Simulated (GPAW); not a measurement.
# 1T-SbSeBr monolayer in an electric field, part 2 of 2

Wanted: the out-of-plane polarisability of 1T-SbSeBr monolayer.

GPAW 26.7.0; GPAW, PAW setups; layer in a repeated cell with vacuum, relaxation of atoms and in-plane cell (the session's first sound run).

So far. Step 8 (In a field): The dipole is now 0.0806 e Å, against 0.039 in the run without a field.

**9. Field on**

Level of this step: GPAW, PAW setups; slab in vacuum (GPAW).

run.py

```python
import json
import numpy as np
from ase import Atoms
from gpaw import GPAW, PW
from gpaw.external import ConstantElectricField

slab = Atoms(
    ['Br', 'Sb', 'Se'],
    positions=[
        [2.03688, 1.17599, 8.00000],
        [0.00000, 0.00000, 9.88844],
        [0.00000, 2.35198, 11.41798]],
    cell=[[4.07376, 0.0, 0.0], [-2.03688, 3.52797, 0.0], [0.0, 0.0, 19.418]],
    pbc=[True, True, False])

slab.calc = GPAW(mode=PW(400), xc='PBE', kpts={'size': (9, 9, 1), 'gamma': True},
                 occupations={'name': 'fermi-dirac', 'width': 0.05}, nbands='160%',
                 convergence={'density': 1e-05}, maxiter=200,
                 poissonsolver={'dipolelayer': 'xy'},
                 external=ConstantElectricField(0.2, [0, 0, 1]),
                 symmetry={'tolerance': 1e-3}, txt='slab.txt')
result = {}
energy = slab.get_potential_energy()
fermi = slab.calc.get_fermi_level()
v = slab.calc.get_electrostatic_potential().mean((0, 1)) - fermi
n = slab.calc.get_pseudo_density().mean((0, 1))
L = slab.cell[2, 2]
z = np.arange(len(v)) * L / len(v)
low, high = slab.positions[:, 2].min(), slab.positions[:, 2].max()
below, above = np.interp([low - 5.8, high + 5.8], z, v)
slopes = [np.interp(x, z, np.gradient(v, z)) for x in (low - 5.8, high + 5.8)]
eps = np.array([[slab.calc.get_eigenvalues(k, s) for k in range(len(slab.calc.get_ibz_k_points()))]
                for s in range(slab.calc.get_number_of_spins())]) - fermi
top, bottom = eps[eps < 0].max(), eps[eps > 0].min()
dipole = slab.get_dipole_moment()[2]
print(f'energy {energy:.4f} eV, Fermi level {fermi:.4f} eV, dipole {dipole:.5f} e A')
print(f'potential 5.8 A off the faces, from the Fermi level: lower {below:.4f} eV, upper {above:.4f} eV')
print(f'slope of the potential there: lower {slopes[0]:.5f}, upper {slopes[1]:.5f} eV/A')
print(f'nearest levels on the mesh: {top:.4f} and {bottom:.4f} eV')
print('magnetic moment', round(slab.get_magnetic_moment(), 3))
result.update(energy=energy, fermi=fermi, dipole=dipole, below=below, above=above, slopes=slopes, edges=[top, bottom],
              z=z.tolist(), v=v.tolist(), n=n.tolist(), positions=slab.positions.tolist(),
              forces=slab.get_forces(apply_constraint=False).tolist(), moments=slab.get_magnetic_moments().tolist())
json.dump(result, open('result.json', 'w'))
```

Command:

```bash
$ OMP_NUM_THREADS=1 OPENBLAS_NUM_THREADS=1 python run.py
```

What it wrote:

```text
energy -10.6904 eV, Fermi level -2.2153 eV, dipole 0.12255 e A
potential 5.8 A off the faces, from the Fermi level: lower 6.1064 eV, upper 4.5634 eV
slope of the potential there: lower -0.00004, upper 0.00004 eV/A
nearest levels on the mesh: -0.6395 and 0.5397 eV
magnetic moment 0.0
```

Elapsed: 36 s, on 1 thread of Intel Xeon Platinum 8375C at 2.90GHz (Ice Lake), shared host; peak memory 0.32 GiB.

The dipole is now 0.123 e Å, against 0.039 in the run without a field.

**10. Field on**

Changes to run.py since step 9:

```diff
@@ -19,3 +19,3 @@
                  poissonsolver={'dipolelayer': 'xy'},
-                 external=ConstantElectricField(0.2, [0, 0, 1]),
+                 external=ConstantElectricField(0.3, [0, 0, 1]),
                  symmetry={'tolerance': 1e-3}, txt='slab.txt')
```

What it wrote:

```text
energy -10.7047 eV, Fermi level -2.2105 eV, dipole 0.16446 e A
potential 5.8 A off the faces, from the Fermi level: lower 6.3642 eV, upper 4.2936 eV
slope of the potential there: lower -0.00004, upper 0.00004 eV/A
nearest levels on the mesh: -0.6374 and 0.5374 eV
magnetic moment 0.0
```

It took 38 s on 1 thread; peak memory 0.32 GiB.

The dipole is now 0.164 e Å, against 0.039 in the run without a field.

**11. The series**

The members are put on one axis.

This step: induced dipole against applied field (GPAW 26.7.0).

The dipole along the normal by field:

```tsv
field (V/Å)	dipole along the normal (e·Å)
-0.200	-0.0454
-0.100	-0.00333
-0.050	0.0177
0.000	0.0388
0.050	0.0596
0.100	0.0806
0.200	0.123
0.300	0.164
```

**12. A changed run**

One more run, with changed settings.

This step: GPAW, PAW setups; slab in vacuum (GPAW 26.7.0).

Changes to run.py since step 10:

```diff
@@ -4,3 +4,2 @@
 from gpaw import GPAW, PW
-from gpaw.external import ConstantElectricField
 
@@ -15,7 +14,6 @@
 
-slab.calc = GPAW(mode=PW(400), xc='PBE', kpts={'size': (9, 9, 1), 'gamma': True},
+slab.calc = GPAW(mode=PW(400), xc='pbe96', kpts={'size': (9, 9, 1), 'gamma': True},
                  occupations={'name': 'fermi-dirac', 'width': 0.05}, nbands='160%',
-                 convergence={'density': 1e-05}, maxiter=200,
+                 convergence={'density': 1e-05}, maxiter=75,
                  poissonsolver={'dipolelayer': 'xy'},
-                 external=ConstantElectricField(0.3, [0, 0, 1]),
                  symmetry={'tolerance': 1e-3}, txt='slab.txt')
```

What it wrote:

```text
NameError: Unknown functional: pbe96.
```

Elapsed: 0.61 s, on 1 thread; peak memory 0.1 GiB.

The program refused the input before any cycle.

The program's message: “NameError: Unknown functional: pbe96.”

The change that led to it: xc = "pbe96".

**13. Outcome**

| Quantity | Value |
| --- | --- |
| work function, upper and lower face (Fermi level placed in the gap by the smearing) | 5.107 and 5.594 eV |
| ionisation energy from the upper face (highest filled level on the mesh) | 5.75 eV |
| electron affinity from the upper face (lowest empty Kohn-Sham level on the mesh) | 4.56 eV |
| dipole along the normal | 0.0388 e Å |
| induced dipole per field | 0.420 e Å per V/Å |
| out-of-plane polarisability per area, α/(ε0 A) | 5.28 Å |

In words: The field induces 0.420 e Å per V/Å, a polarisable thickness α/(ε0 A) of 5.28 Å beside 3.42 Å between the outermost nuclei. A perfect conductor would give the distance between its two image planes; a dielectric of thickness t gives t(1 - 1/ε). The two faces differ by 0.49 eV, the step that the slab's dipole makes (e p/(ε0 A) gives 0.49 eV), so the dipole layer is needed. The levels nearest the Fermi level on the mesh lie 1.19 eV apart, so the slab is gapped there: the smearing puts the Fermi level inside the gap, and from either face the ionisation energy is the work function plus 0.64 eV. Both are Kohn-Sham levels on the mesh, and semilocal gaps are too small, so the affinity tends to come out too large and the ionisation energy too small. The induced dipole is linear in the field over this range. With elements this heavy, spin-orbit coupling can move band edges by tenths of an eV. The relaxation of atoms and cell ran in a fully periodic cell without the dipole layer, so the atoms of this polar layer felt a small spurious field. The layer's cell and atoms come from the relaxation; spin-orbit coupling and temperature are left out.

[Logs are printed without paths, hosts, clocks, repeated set-up lines and the standing remarks that a program may print on its own settings, such as how far it seeks lower states.]

[Hosts, paths, dates, database ids (printed as entryN), source tags and the programs' standing remarks are cut or masked in the printed files.]
